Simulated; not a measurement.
# LuAg, from a guessed structure to a relaxed one

Starting from a made-up structure for LuAg, the aim is the relaxed cell, its shortest contacts and, where a second run follows, its electronic structure.

Method: DFT, PBE, plane-wave PAW, files of the set soft_1, scalar-relativistic, no spin, cell and ions relaxed at zero pressure; PAW set soft_1, in the first sound run; inputs show where later runs differ.

### Step 1. The structure

Symmetry: P2_1/m, No. 11, monoclinic system. Conventional cell: a = 3.618 Å, b = 4.480 Å, c = 5.777 Å, α = 90.00°, β = 108.20°, γ = 90.00°. Nearest to Lu lie 7 Ag at 2.93 to 3.12 Å. Nearest to Ag lie 7 Lu at 2.93 to 3.12 Å and 2 Ag at 2.96 Å. Farther neighbours are not listed.

Structure file:

```cif
data_structure
_symmetry_space_group_name_H-M 'P 1'
_symmetry_Int_Tables_number 1
_cell_length_a 3.6180
_cell_length_b 4.4800
_cell_length_c 5.7769
_cell_angle_alpha 90.000
_cell_angle_beta 108.197
_cell_angle_gamma 90.000
_cell_volume 88.95
loop_
_atom_site_label
_atom_site_type_symbol
_atom_site_fract_x
_atom_site_fract_y
_atom_site_fract_z
_atom_site_occupancy
Lu1 Lu 0.14810 0.75000 0.77640 1
Lu2 Lu 0.85190 0.25000 0.22360 1
Ag3 Ag 0.39940 0.75000 0.32460 1
Ag4 Ag 0.60060 0.25000 0.67540 1
```

### Step 2. Relaxation of the guess

The guess takes its coordinates from another compound and its volume from a rule, so the cell and any free coordinates are relaxed together.

File input.yaml:

```yaml
crystal:
  lattice:
    - [3.618, 0.0, 0.0]
    - [0.0, 4.48, 0.0]
    - [-1.804081413, 0.0, 5.487995933]
  atoms:
    - { symbol: Lu, position: [0.1481, 0.75, 0.7764] }
    - { symbol: Lu, position: [0.8519, 0.25, 0.2236] }
    - { symbol: Ag, position: [0.3994, 0.75, 0.3246] }
    - { symbol: Ag, position: [0.6006, 0.25, 0.6754] }
kpoints:
  mp_grid: { grid: [8, 6, 5] }
scf:
  occupations: { method: fermi_dirac, width: 0.05 }
hamiltonian:
  xc: pbe
  pseudopotentials: { kind: paw, paw: { folder: soft_1 } }
relax:
  f_tol: 0.015
  max_steps: 70
  cell: {}
output:
  forces: true
  stress: true
```

Started as:

```
$ dft run input.yaml --threads 4 --pin off --max-ram 8192MiB --backend cpu --events-out ev --progress --plain --runs-dir out
```

Numbers of over 12 decimals in the logs are rounded to 6 here.

Output:

```text
Engine: dft, x86_64-unknown-linux-gnu
Pseudopotentials: kind: paw
Pseudopotential: Lu, paw, valence charge 25, recommended cutoff 420 eV (normal), soft_1/Lu.paw
Pseudopotential: Ag, paw, valence charge 19, recommended cutoff 420 eV (normal), soft_1/Ag.paw
Functional definition: PBE
  parameter kappa = 0.804
  parameter beta = 0.066725
  exchange = pbe_x(kappa = kappa, mu = beta*pi^2/3)
  correlation = pbe_c(beta = beta)
Crystal: 4 atoms, lattice volume = 88.953 Å³
Basis set: ecut = 420 eV, 1755 PW (Γ), exchange–correlation on 50×60×80 points (8 copies of the dense FFT grid, shifted against one another)
Bands: 53, of which v1, the nominal top of the filled ones, is band 44 counted from 1 (43 counted from 0)
Symmetry: 4 space group operations
Space group: P21/m (ITA 11), of the structure as read, at distance tolerance 4.5e-5 Å
k-points: 84 of 240
Non-local potential: Lu, projectors of the file, l = 0: 3, l = 1: 2, l = 2: 2, l = 3: 3
Non-local potential: Ag, projectors of the file, l = 0: 3, l = 1: 2, l = 2: 2, l = 3: 1
PAW form: soft (Blöchl's): semilocal exchange-correlation on the pseudo side does not see the compensation charge
PAW one-centre angular grid: Lu, 590 points (default); XC on 64 Gauss nodes
PAW one-centre angular grid: Ag, 590 points (default); XC on 64 Gauss nodes
Initial density: superposition of atomic densities (chi_scale 0.1, normalization cell, long waves kept (reshape's long-wave potential 0.00 eV rms))
Initial wavefunctions: pseudopotential atomic-orbital guess
Functional: x = pbe(κ = 0.804, μ = 0.219515), c = pbe(β = 0.066725)
SCF iter   1: F=—  HF=-44658.260408 eV  |F-HF|=—  |Δ(HF+E_count)|=         —  Δρ=2.33e-1  dr2=7.33e1  ethr=3.10e-3  ⟨swp⟩=5.7  Hψ=19361  notcnv=0  defer=1
preconditioner: auto → Kerker (q_TF=auto, 2.723 Å⁻¹)  [metal: Δε(μ)=0.014 eV  Ē_g=11.877 eV  σ=0.050 eV  W_gap=0.07  n_scr=30 (ndim 8)  ℏωp=32.5 eV  f_vac=0.000  D(μ)=2.51/eV (n_scr^D=12)]
SCF iter   2: F=—  HF=-44651.836616 eV  |F-HF|=—  |Δ(HF+E_count)|=    6.42e0  Δρ=1.10e-1  dr2=1.95e1  ethr=3.10e-3  ⟨swp⟩=3.9  Hψ=10376  notcnv=0  defer=119
SCF iter   3: F=—  HF=-44649.555050 eV  |F-HF|=—  |Δ(HF+E_count)|=    2.28e0  Δρ=4.14e-2  dr2=3.38e0  ethr=3.10e-3  ⟨swp⟩=4.3  Hψ=11565  notcnv=0  defer=125
SCF iter   4: F=—  HF=-44648.762128 eV  |F-HF|=—  |Δ(HF+E_count)|=   7.93e-1  Δρ=2.41e-2  dr2=1.37e0  ethr=3.10e-3  ⟨swp⟩=3.6  Hψ=10006  notcnv=0  defer=128
SCF iter   5: F=—  HF=-44648.424758 eV  |F-HF|=—  |Δ(HF+E_count)|=   3.37e-1  Δρ=1.11e-2  dr2=7.55e-2  ethr=1.56e-3  ⟨swp⟩=4.4  Hψ=9703  notcnv=0  defer=127
SCF iter   6: F=—  HF=-44648.416972 eV  |F-HF|=—  |Δ(HF+E_count)|=   7.79e-3  Δρ=2.83e-3  dr2=3.98e-3  ethr=8.57e-5  ⟨swp⟩=3.1  Hψ=9899  notcnv=0  defer=132
SCF iter   7: F=—  HF=-44648.412415 eV  |F-HF|=—  |Δ(HF+E_count)|=   4.56e-3  Δρ=8.59e-4  dr2=3.48e-4  ethr=4.52e-6  ⟨swp⟩=3.4  Hψ=11422  notcnv=0  defer=132
SCF iter   8: F=—  HF=-44648.412883 eV  |F-HF|=—  |Δ(HF+E_count)|=   4.68e-4  Δρ=5.26e-4  dr2=2.23e-4  ethr=3.96e-7  ⟨swp⟩=3.0  Hψ=9652  notcnv=0  defer=132
SCF iter   9: F=—  HF=-44648.412795 eV  |F-HF|=—  |Δ(HF+E_count)|=   8.82e-5  Δρ=9.96e-5  dr2=9.07e-6  ethr=2.53e-7  ⟨swp⟩=3.2  Hψ=10120  notcnv=0  defer=132
SCF iter  10: F=—  HF=-44648.412874 eV  |F-HF|=—  |Δ(HF+E_count)|=   7.95e-5  Δρ=3.25e-5  dr2=6.79e-7  ethr=1.03e-8  ⟨swp⟩=2.4  Hψ=8226  notcnv=0  defer=132
SCF iter  11: F=-44648.412874 eV  HF=-44648.412874 eV  |F-HF|=1.92e-8  |Δ(HF+E_count)|=   5.16e-8  Δρ=1.14e-5  dr2=7.27e-8  ethr=1.14e-10  ⟨swp⟩=7.1  Hψ=26805  notcnv=0
SCF 1 converged in 11 iterations: F = -44648.412874 eV  dr2 = 7.27e-8
  greatest PAW one-centre occupation: 1.002 electrons in one spin orbital (limit 2), on the Ag atom at site 3 (counted from 0), in its partial waves of l = 0
relax step   1: F+E_penalty+E_count = -44648.41287443 eV  Δ(F+E_penalty+E_count) = +0.000e0 eV  max|allowed force component| = 3.991e-1 eV/Å  Δτ_max = 0.0000 Å  P = +4.838 GPa  Ω = 88.953 Å³  (11 SCF iters, dr2 threshold 1.00e-7 eV, accepted)
Crystal: 4 atoms, lattice volume = 96.281 Å³
Basis set: ecut = 420 eV, 1881 PW (Γ), exchange–correlation on 50×60×80 points (8 copies of the dense FFT grid, shifted against one another)
Initial density: handed on by an earlier stage of this run
Initial wavefunctions: those handed on with the density
iter 1 solved again at ethr=7.67e-4 eV; its pass at ethr=3.10e-3 eV (dr2=6.75e-1 eV) is discarded
SCF iter   1: F=—  HF=-44648.726804 eV  |F-HF|=—  |Δ(HF+E_count)|=         —  Δρ=2.10e-2  dr2=6.70e-1  ethr=7.67e-4  ⟨swp⟩=2.5  Hψ=30821  notcnv=0
preconditioner: auto → Kerker (q_TF=auto, 2.688 Å⁻¹)  [metal: Δε(μ)=0.003 eV  Ē_g=11.570 eV  σ=0.050 eV  W_gap=0.02  n_scr=32 (ndim 8)  ℏωp=31.2 eV  f_vac=0.000  D(μ)=3.77/eV (n_scr^D=30)]
SCF iter   2: F=—  HF=-44648.584793 eV  |F-HF|=—  |Δ(HF+E_count)|=   1.42e-1  Δρ=8.94e-3  dr2=1.49e-1  ethr=7.62e-4  ⟨swp⟩=3.1  Hψ=8441  notcnv=0
SCF iter   3: F=—  HF=-44648.548780 eV  |F-HF|=—  |Δ(HF+E_count)|=   3.60e-2  Δρ=3.57e-3  dr2=2.08e-2  ethr=1.69e-4  ⟨swp⟩=4.2  Hψ=10066  notcnv=0  defer=141
SCF iter   4: F=—  HF=-44648.547622 eV  |F-HF|=—  |Δ(HF+E_count)|=   1.16e-3  Δρ=2.05e-3  dr2=2.53e-3  ethr=2.37e-5  ⟨swp⟩=3.9  Hψ=11813  notcnv=0  defer=141
SCF iter   5: F=—  HF=-44648.548530 eV  |F-HF|=—  |Δ(HF+E_count)|=   9.08e-4  Δρ=1.57e-3  dr2=1.68e-3  ethr=2.88e-6  ⟨swp⟩=4.0  Hψ=13598  notcnv=0  defer=141
SCF iter   6: F=—  HF=-44648.546239 eV  |F-HF|=—  |Δ(HF+E_count)|=   2.29e-3  Δρ=4.03e-4  dr2=2.56e-4  ethr=1.91e-6  ⟨swp⟩=4.3  Hψ=12802  notcnv=0  defer=141
SCF iter   7: F=—  HF=-44648.546148 eV  |F-HF|=—  |Δ(HF+E_count)|=   9.13e-5  Δρ=3.21e-4  dr2=7.41e-5  ethr=2.91e-7  ⟨swp⟩=3.0  Hψ=10013  notcnv=0  defer=138
SCF iter   8: F=—  HF=-44648.546126 eV  |F-HF|=—  |Δ(HF+E_count)|=   2.24e-5  Δρ=9.41e-5  dr2=5.21e-6  ethr=8.42e-8  ⟨swp⟩=3.1  Hψ=10975  notcnv=0  defer=138
SCF iter   9: F=—  HF=-44648.546125 eV  |F-HF|=—  |Δ(HF+E_count)|=   1.93e-7  Δρ=3.64e-5  dr2=2.00e-6  ethr=5.92e-9  ⟨swp⟩=3.5  Hψ=10445  notcnv=0  defer=138
SCF iter  10: F=-44648.546125 eV  HF=-44648.546125 eV  |F-HF|=1.43e-7  |Δ(HF+E_count)|=   6.93e-7  Δρ=1.34e-5  dr2=1.85e-7  ethr=4.55e-10  ⟨swp⟩=6.1  Hψ=32801  notcnv=0
SCF 2 converged in 10 iterations: F = -44648.546125 eV  dr2 = 1.85e-7
relax step   2: F+E_penalty+E_count = -44648.54612458 eV  Δ(F+E_penalty+E_count) = -1.333e-1 eV  max|allowed force component| = 1.053e-1 eV/Å  Δτ_max = 0.1001 Å  P = -1.822 GPa  Ω = 96.281 Å³  energy of the carried Pulay correction = -2.967e-3 eV  (10 SCF iters, dr2 threshold 4.00e-7 eV, accepted)
Crystal: 4 atoms, lattice volume = 93.926 Å³
Basis set: ecut = 420 eV, 1811 PW (Γ), exchange–correlation on 50×60×80 points (8 copies of the dense FFT grid, shifted against one another)
iter 1 solved again at ethr=4.48e-5 eV; its pass at ethr=3.10e-3 eV (dr2=3.94e-2 eV) is discarded
SCF iter   1: F=—  HF=-44648.577779 eV  |F-HF|=—  |Δ(HF+E_count)|=         —  Δρ=4.84e-3  dr2=3.92e-2  ethr=4.48e-5  ⟨swp⟩=3.0  Hψ=28968  notcnv=0
preconditioner: auto → Kerker (q_TF=auto, 2.699 Å⁻¹)  [metal: Δε(μ)=0.004 eV  Ē_g=11.549 eV  σ=0.050 eV  W_gap=0.02  n_scr=32 (ndim 8)  ℏωp=31.6 eV  f_vac=0.000  D(μ)=3.77/eV (n_scr^D=32)]
SCF iter   2: F=—  HF=-44648.570248 eV  |F-HF|=—  |Δ(HF+E_count)|=   7.53e-3  Δρ=1.70e-3  dr2=4.84e-3  ethr=4.45e-5  ⟨swp⟩=2.2  Hψ=7283  notcnv=0
SCF iter   3: F=—  HF=-44648.569030 eV  |F-HF|=—  |Δ(HF+E_count)|=   1.22e-3  Δρ=8.97e-4  dr2=1.41e-3  ethr=5.50e-6  ⟨swp⟩=2.8  Hψ=8819  notcnv=0
SCF iter   4: F=—  HF=-44648.568761 eV  |F-HF|=—  |Δ(HF+E_count)|=   2.69e-4  Δρ=2.54e-4  dr2=5.39e-5  ethr=1.61e-6  ⟨swp⟩=3.3  Hψ=10390  notcnv=0
SCF iter   5: F=—  HF=-44648.568645 eV  |F-HF|=—  |Δ(HF+E_count)|=   1.16e-4  Δρ=2.84e-4  dr2=4.60e-5  ethr=6.13e-8  ⟨swp⟩=4.1  Hψ=13059  notcnv=0
SCF iter   6: F=—  HF=-44648.568613 eV  |F-HF|=—  |Δ(HF+E_count)|=   3.20e-5  Δρ=9.74e-5  dr2=5.32e-6  ethr=5.22e-8  ⟨swp⟩=3.8  Hψ=11179  notcnv=0
SCF iter   7: F=—  HF=-44648.568612 eV  |F-HF|=—  |Δ(HF+E_count)|=   1.23e-6  Δρ=2.53e-5  dr2=5.12e-7  ethr=6.05e-9  ⟨swp⟩=3.4  Hψ=11380  notcnv=0
SCF iter   8: F=-44648.568612 eV  HF=-44648.568612 eV  |F-HF|=3.87e-8  |Δ(HF+E_count)|=   1.45e-8  Δρ=7.45e-6  dr2=5.63e-8  ethr=4.55e-10  ⟨swp⟩=7.0  Hψ=24524  notcnv=0
SCF 3 converged in 8 iterations: F = -44648.568612 eV  dr2 = 5.63e-8
relax step   3: F+E_penalty+E_count = -44648.56861176 eV  Δ(F+E_penalty+E_count) = -2.249e-2 eV  max|allowed force component| = 6.943e-2 eV/Å  Δτ_max = 0.0085 Å  P = -0.292 GPa  Ω = 93.926 Å³  energy of the carried Pulay correction = -2.039e-3 eV  (8 SCF iters, dr2 threshold 4.00e-7 eV, accepted)
Crystal: 4 atoms, lattice volume = 93.166 Å³
Basis set: ecut = 420 eV, 1797 PW (Γ), exchange–correlation on 50×60×80 points (8 copies of the dense FFT grid, shifted against one another)
iter 1 solved again at ethr=1.38e-5 eV; its pass at ethr=3.10e-3 eV (dr2=1.22e-2 eV) is discarded
SCF iter   1: F=—  HF=-44648.576455 eV  |F-HF|=—  |Δ(HF+E_count)|=         —  Δρ=2.60e-3  dr2=1.08e-2  ethr=1.38e-5  ⟨swp⟩=4.2  Hψ=31886  notcnv=0
preconditioner: auto → Kerker (q_TF=auto, 2.702 Å⁻¹)  [metal: Δε(μ)=0.005 eV  Ē_g=11.577 eV  σ=0.050 eV  W_gap=0.02  n_scr=32 (ndim 8)  ℏωp=31.7 eV  f_vac=0.000  D(μ)=3.67/eV (n_scr^D=32)]
SCF iter   2: F=—  HF=-44648.574512 eV  |F-HF|=—  |Δ(HF+E_count)|=   1.94e-3  Δρ=1.13e-3  dr2=2.91e-3  ethr=1.23e-5  ⟨swp⟩=3.7  Hψ=8438  notcnv=0
SCF iter   3: F=—  HF=-44648.573939 eV  |F-HF|=—  |Δ(HF+E_count)|=   5.73e-4  Δρ=5.58e-4  dr2=6.11e-4  ethr=3.31e-6  ⟨swp⟩=3.2  Hψ=10829  notcnv=0
SCF iter   4: F=—  HF=-44648.573890 eV  |F-HF|=—  |Δ(HF+E_count)|=   4.83e-5  Δρ=4.13e-4  dr2=1.35e-4  ethr=6.94e-7  ⟨swp⟩=3.5  Hψ=11842  notcnv=0
SCF iter   5: F=—  HF=-44648.573666 eV  |F-HF|=—  |Δ(HF+E_count)|=   2.25e-4  Δρ=1.83e-4  dr2=2.75e-5  ethr=1.53e-7  ⟨swp⟩=3.9  Hψ=13314  notcnv=0
SCF iter   6: F=—  HF=-44648.573652 eV  |F-HF|=—  |Δ(HF+E_count)|=   1.40e-5  Δρ=5.67e-5  dr2=5.31e-6  ethr=3.13e-8  ⟨swp⟩=3.5  Hψ=11318  notcnv=0
SCF iter   7: F=—  HF=-44648.573653 eV  |F-HF|=—  |Δ(HF+E_count)|=   8.53e-7  Δρ=3.05e-5  dr2=5.83e-7  ethr=6.03e-9  ⟨swp⟩=3.0  Hψ=11267  notcnv=0
SCF iter   8: F=-44648.573652 eV  HF=-44648.573652 eV  |F-HF|=1.09e-8  |Δ(HF+E_count)|=   2.20e-7  Δρ=9.83e-6  dr2=5.75e-8  ethr=4.55e-10  ⟨swp⟩=7.5  Hψ=27134  notcnv=0
SCF 4 converged in 8 iterations: F = -44648.573652 eV  dr2 = 5.75e-8
relax step   4: F+E_penalty+E_count = -44648.57365243 eV  Δ(F+E_penalty+E_count) = -5.041e-3 eV  max|allowed force component| = 1.178e-2 eV/Å  Δτ_max = 0.0153 Å  P = +0.204 GPa  Ω = 93.166 Å³  energy of the carried Pulay correction = -1.735e-3 eV  (8 SCF iters, dr2 threshold 4.00e-7 eV, accepted)
Crystal: 4 atoms, lattice volume = 93.463 Å³
Basis set: ecut = 420 eV, 1809 PW (Γ), exchange–correlation on 50×60×80 points (8 copies of the dense FFT grid, shifted against one another)
iter 1 solved again at ethr=1.06e-6 eV; its pass at ethr=3.10e-3 eV (dr2=9.29e-4 eV) is discarded
SCF iter   1: F=—  HF=-44648.574781 eV  |F-HF|=—  |Δ(HF+E_count)|=         —  Δρ=8.79e-4  dr2=8.56e-4  ethr=1.06e-6  ⟨swp⟩=6.5  Hψ=36707  notcnv=0
preconditioner: auto → Kerker (q_TF=auto, 2.701 Å⁻¹)  [metal: Δε(μ)=0.007 eV  Ē_g=11.572 eV  σ=0.050 eV  W_gap=0.04  n_scr=32 (ndim 8)  ℏωp=31.7 eV  f_vac=0.000  D(μ)=3.60/eV (n_scr^D=32)]
SCF iter   2: F=—  HF=-44648.574626 eV  |F-HF|=—  |Δ(HF+E_count)|=   1.54e-4  Δρ=4.00e-4  dr2=1.49e-4  ethr=9.73e-7  ⟨swp⟩=2.1  Hψ=6975  notcnv=0
SCF iter   3: F=—  HF=-44648.574379 eV  |F-HF|=—  |Δ(HF+E_count)|=   2.47e-4  Δρ=1.78e-4  dr2=3.80e-5  ethr=1.69e-7  ⟨swp⟩=2.8  Hψ=8329  notcnv=0
SCF iter   4: F=—  HF=-44648.574382 eV  |F-HF|=—  |Δ(HF+E_count)|=   2.71e-6  Δρ=8.02e-5  dr2=5.74e-6  ethr=4.32e-8  ⟨swp⟩=3.4  Hψ=12217  notcnv=0
SCF iter   5: F=—  HF=-44648.574375 eV  |F-HF|=—  |Δ(HF+E_count)|=   6.73e-6  Δρ=5.15e-5  dr2=2.65e-6  ethr=6.53e-9  ⟨swp⟩=4.0  Hψ=12390  notcnv=0
SCF iter   6: F=-44648.574375 eV  HF=-44648.574375 eV  |F-HF|=1.96e-7  |Δ(HF+E_count)|=   3.44e-7  Δρ=2.36e-5  dr2=3.01e-7  ethr=4.55e-10  ⟨swp⟩=7.0  Hψ=34902  notcnv=0
SCF 5 converged in 6 iterations: F = -44648.574375 eV  dr2 = 3.01e-7
relax step   5: F+E_penalty+E_count = -44648.57437471 eV  Δ(F+E_penalty+E_count) = -7.223e-4 eV  max|allowed force component| = 6.226e-3 eV/Å  Δτ_max = 0.0029 Å  P = -0.097 GPa  Ω = 93.463 Å³  energy of the carried Pulay correction = -1.854e-3 eV  (6 SCF iters, dr2 threshold 4.00e-7 eV, accepted)
Crystal: 4 atoms, lattice volume = 93.350 Å³
Basis set: ecut = 420 eV, 1805 PW (Γ), exchange–correlation on 50×60×80 points (8 copies of the dense FFT grid, shifted against one another)
iter 1 solved again at ethr=1.27e-7 eV; its pass at ethr=3.10e-3 eV (dr2=1.12e-4 eV) is discarded
SCF iter   1: F=—  HF=-44648.574712 eV  |F-HF|=—  |Δ(HF+E_count)|=         —  Δρ=2.79e-4  dr2=1.22e-4  ethr=1.27e-7  ⟨swp⟩=4.0  Hψ=27390  notcnv=0
preconditioner: auto → Kerker (q_TF=auto, 2.702 Å⁻¹)  [metal: Δε(μ)=0.006 eV  Ē_g=11.572 eV  σ=0.050 eV  W_gap=0.03  n_scr=32 (ndim 8)  ℏωp=31.7 eV  f_vac=0.000  D(μ)=3.62/eV (n_scr^D=32)]
SCF iter   2: F=—  HF=-44648.574695 eV  |F-HF|=—  |Δ(HF+E_count)|=   1.75e-5  Δρ=1.02e-4  dr2=1.65e-5  ethr=1.27e-7  ⟨swp⟩=2.3  Hψ=6880  notcnv=0
SCF iter   3: F=—  HF=-44648.574478 eV  |F-HF|=—  |Δ(HF+E_count)|=   2.17e-4  Δρ=5.16e-5  dr2=4.91e-6  ethr=1.87e-8  ⟨swp⟩=2.5  Hψ=8366  notcnv=0
SCF iter   4: F=—  HF=-44648.574478 eV  |F-HF|=—  |Δ(HF+E_count)|=   5.88e-7  Δρ=2.09e-5  dr2=3.57e-7  ethr=5.58e-9  ⟨swp⟩=3.0  Hψ=10285  notcnv=0
SCF iter   5: F=—  HF=-44648.574478 eV  |F-HF|=—  |Δ(HF+E_count)|=   3.51e-9  Δρ=1.33e-5  dr2=9.62e-8  ethr=4.06e-10  ⟨swp⟩=3.5  Hψ=12876  notcnv=0
SCF iter   6: F=—  HF=-44648.574477 eV  |F-HF|=—  |Δ(HF+E_count)|=   8.12e-8  Δρ=4.15e-6  dr2=1.79e-8  ethr=4.76e-11  ⟨swp⟩=8.7  Hψ=28799  notcnv=0
SCF iter   7: F=-44648.574477 eV  HF=-44648.574477 eV  |F-HF|=3.17e-9  |Δ(HF+E_count)|=   1.42e-8  Δρ=1.65e-6  dr2=2.09e-9  ethr=2.03e-11  ⟨swp⟩=7.0  Hψ=24274  notcnv=0
SCF 6 converged in 7 iterations: F = -44648.574477 eV  dr2 = 2.09e-9
relax step   6: F+E_penalty+E_count = -44648.57447745 eV  Δ(F+E_penalty+E_count) = -1.027e-4 eV  max|allowed force component| = 5.167e-4 eV/Å  Δτ_max = 0.0009 Å  P = +0.003 GPa  Ω = 93.350 Å³  energy of the carried Pulay correction = -1.809e-3 eV  (7 SCF iters, dr2 threshold 4.18e-8 eV, accepted)
Basis set: ecut = 420 eV, 1805 PW (Γ), exchange–correlation on 48×64×80 points (8 copies of the dense FFT grid, shifted against one another)
Initial wavefunctions: pseudopotential atomic-orbital guess (no wavefunctions were taken with the density)
iter 1 solved again at ethr=7.76e-9 eV; its pass at ethr=3.10e-3 eV (dr2=6.83e-6 eV) is discarded
SCF iter   1: F=—  HF=-44648.576594 eV  |F-HF|=—  |Δ(HF+E_count)|=         —  Δρ=1.26e-4  dr2=1.66e-6  ethr=7.76e-9  ⟨swp⟩=6.2  Hψ=42073  notcnv=0
preconditioner: auto → Kerker (q_TF=auto, 2.702 Å⁻¹)  [metal: Δε(μ)=0.007 eV  Ē_g=11.573 eV  σ=0.050 eV  W_gap=0.03  n_scr=32 (ndim 8)  ℏωp=31.7 eV  f_vac=0.000  D(μ)=3.62/eV (n_scr^D=32)]
SCF iter   2: F=—  HF=-44648.576567 eV  |F-HF|=—  |Δ(HF+E_count)|=   2.74e-5  Δρ=7.10e-5  dr2=1.14e-6  ethr=1.89e-9  ⟨swp⟩=3.0  Hψ=10270  notcnv=0
SCF iter   3: F=—  HF=-44648.576570 eV  |F-HF|=—  |Δ(HF+E_count)|=   2.94e-6  Δρ=4.74e-5  dr2=2.76e-7  ethr=1.30e-9  ⟨swp⟩=3.3  Hψ=10167  notcnv=0
SCF iter   4: F=—  HF=-44648.576573 eV  |F-HF|=—  |Δ(HF+E_count)|=   2.97e-6  Δρ=1.12e-5  dr2=2.36e-8  ethr=3.13e-10  ⟨swp⟩=2.3  Hψ=8679  notcnv=0
SCF iter   5: F=—  HF=-44648.576573 eV  |F-HF|=—  |Δ(HF+E_count)|=   9.00e-8  Δρ=2.49e-6  dr2=3.54e-9  ethr=2.68e-11  ⟨swp⟩=2.8  Hψ=9483  notcnv=0
SCF iter   6: F=—  HF=-44648.576573 eV  |F-HF|=—  |Δ(HF+E_count)|=  6.11e-10  Δρ=6.89e-7  dr2=3.37e-10  ethr=4.03e-12  ⟨swp⟩=2.4  Hψ=8539  notcnv=0
SCF iter   7: F=—  HF=-44648.576573 eV  |F-HF|=—  |Δ(HF+E_count)|=  1.53e-10  Δρ=1.86e-7  dr2=4.59e-11  ethr=1.00e-12  ⟨swp⟩=2.2  Hψ=7865  notcnv=0
SCF iter   8: F=-44648.576573 eV  HF=-44648.576573 eV  |F-HF|=7.28e-12  |Δ(HF+E_count)|=    0.00e0  Δρ=9.14e-8  dr2=6.48e-12  ethr=1.00e-12  ⟨swp⟩=6.6  Hψ=23897  notcnv=0
SCF 7 converged in 8 iterations: F = -44648.576573 eV  dr2 = 6.48e-12
relax step   7: F+E_penalty+E_count = -44648.57657272 eV  Δ(F+E_penalty+E_count) = -2.095e-3 eV  max|allowed force component| = 6.435e-4 eV/Å  Δτ_max = 0.0000 Å  P = +0.008 GPa  Ω = 93.350 Å³  stress off target by 2.43e-2 GPa  SCF on the basis re-selected at this cell (its energy is not comparable with the rows above)  (8 SCF iters)
basis re-selected at this cell: Δ(F+E_penalty+E_count) = -2.095e-3 eV, ΔP = +0.006 GPa vs the last step (what re-selecting the basis moved, of the pressure what is left beyond the Pulay correction that the steps carried, after the strain that the cell walked since its last selection, with what the two solves' SCF thresholds leave and, on support functions, any second-order correction that the steps lacked; it is no measure of the basis error at this ecutwfc). The dense FFT grid was sized anew with the basis: this SCF ran on 24×32×40 points, the steps before it on 25×30×40, so part of this shift can come from that change (see relax.cell in the input reference). [rest of the remark cut]
SCF converged after 8 iterations
Free energy (F): -44648.576573 eV
Harris-Foulkes:  -44648.576573 eV  (|F-HF|=7.28e-12)
Internal energy: -44648.547649 eV  (E = F + TS)
E sigma→0 (E₀):  -44648.562111 eV
Entropy (-TS):   -0.028924 eV (-7.231 meV/atom)
Fermi energy:    15.203153 eV
--- Per-component energies (eV) ---
  E_band       = -539.896021
  E_kinetic    = 1765.829380
  E_local      = -18074.451821  (includes V_loc(G=0)·N_el)
  E_nonlocal   = 1420.020454
  E_hartree    = 7846.631485
  E_xc         = -734.153987
  E_vxc        = -908.654242  (∫ρ·V_xc dr)
  E_paw        = -22745.315415  (= ΣΔE_a)
  E_vpaw       = -435.903543  (= ΣTr[D̂ρ^β])
  E_aug_tail   = 0.000733  (compensation charges beyond the density's cutoff)
  E_ewald      = -14127.108478
  E_smearing   = -0.028924  (= −TS)
  E_closure    = 0.000000  (closes the sum)
  Σ components = -44648.576573   (vs F -44648.576573, Δ=0.00e0)
--- Forces (eV/Å), atoms counted from 1 ---
  atom   1  Lu     0.00048253     0.00000000    -0.00064352
  atom   2  Lu    -0.00048253    -0.00000000     0.00064352
  atom   3  Ag    -0.00018575    -0.00000000     0.00056753
  atom   4  Ag     0.00018575     0.00000000    -0.00056753
  max |Σ_I F_I| component: 1.08e-19 eV/Å
--- Stress (GPa, compression-positive) ---
        0.000257      -0.000000       0.000770
       -0.000000       0.024285       0.000000
        0.000770       0.000000       0.000675
  P = ⅓ Tr σ = 0.0084 GPa (0.084 kbar)
--- Relaxed structure (6 steps of the walk, 6 accepted, 1 SCFs on fresh bases) ---
  F+E_penalty+E_count = -44648.57657272 eV   max|allowed force component| = 6.435e-4 eV/Å   (the final SCF, on the basis selected at the relaxed cell)
  cell:  # Å, volume = 93.3502 Å³
    - [3.571018, -9.835992108602002e-19, -0.00442974]
    - [-1.2179448492685715e-18, 4.764902, -3.2925377292977385e-19]
    - [-1.787373, 0, 5.488388]
  atoms:
    - { symbol: Lu, position: [0.146261, 0.75, 0.791081] }
    - { symbol: Lu, position: [0.853739, 0.25, 0.208919] }
    - { symbol: Ag, position: [0.418138, 0.75, 0.338159] }
    - { symbol: Ag, position: [0.581862, 0.25, 0.661841] }
```

Run time: 25 s. Hardware: 4 threads of Intel Xeon Platinum 8559C (Emerald Rapids), shared host; peak memory 0.67 GiB.

(Continued in part 2 of 2.)

[Logs are printed without paths, hosts, clocks, repeated set-up lines and the standing remarks that a program may print on its own settings, such as how far it seeks lower states.]

[Hosts, paths, dates, database ids (printed as entryN), source tags and the programs' standing remarks are cut or masked in the printed files.]
